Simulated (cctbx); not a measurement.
## Symmetry from intensities

Cell: a = 2.8850 Å, b = 2.8850 Å, c = 35.4590 Å, α = 90.00°, β = 90.00°, γ = 120.00°. Expected content of the cell: Cr3 Ti12 B15.

The data are simulated with cctbx, not measured: Cu Kα, λ = 1.54184 Å, to d = 0.8 Å, 80 % of the full sphere, strongest reflection 70000 counts, noise from counting, a 1.5 % proportional error and a noise floor of 8 counts (s.d.); no absorption.

Tests on the unmerged data give:

```text
1688 reflections to d = 0.801 A
centring   violations  <I/sigma> of those
    A        101 of   851      4.7
    B         98 of   841      4.6
    C         99 of   874      4.7
    I         98 of   816      4.9
    R          0 of  1119      0.0
    F        149 of  1283      4.7
Laue class    unique    Rint  (classes that these axes allow; Friedel mates merged)
R -3 :H           131   0.014
R -3 m :H         103   0.014
space group    extra absences  I>4sigma  <I/sigma>
R 3 2 :H                0          0         -  acentric
R 3 m :H                0          0         -  acentric
R -3 m :H               0          0         -  centric
Wilson B = 3.03 A^2   <|E^2-1|> = 1.745 (0.968 centric, 0.736 acentric)   E^2>4: 9.8 %
shell (A)         n   <I/sigma>
11.82 - 1.60     19     21.4
 1.60 - 1.27     11     28.3
 1.27 - 1.11     16     38.2
 1.11 - 1.01     10     19.6
 1.01 - 0.94     10     19.8
 0.94 - 0.88     12     47.8
 0.88 - 0.84      8      6.0
 0.84 - 0.80     17     22.2
```

Q: Read the symmetry from these tables.

The reflections that R centring forbids are absent (⟨I/σ⟩ near 0), so the lattice is R.

Rint stays low (0.014) up to R -3 m :H, the highest class in these axes.

3 settings pass the absence test. No glide or screw absences show, which leaves R 3 2, R 3 m and R -3 m.

⟨|E²−1|⟩ = 1.745 is above even the centric ideal, a mark of pseudo-translation (a class of systematically weak reflections). The Wilson B of 3.03 Å² means U ≈ 0.0384 Å².

The true group is R-3m (no. 166), Laue class -3m, centrosymmetric. The tables only narrow the choice to the tied entries; cell content, site symmetry and trial solutions must settle it.

The model was made for the exercise: a known structure type with other elements put in, its volume estimated, not relaxed; displacement parameters are assumed.

The run (cctbx, space-group search, Ti4CrB5) took 0.28 s on 1 thread of Arm Neoverse V2, shared host.

[Logs are printed without paths, hosts, clocks, repeated set-up lines and the standing remarks that a program may print on its own settings, such as how far it seeks lower states.]
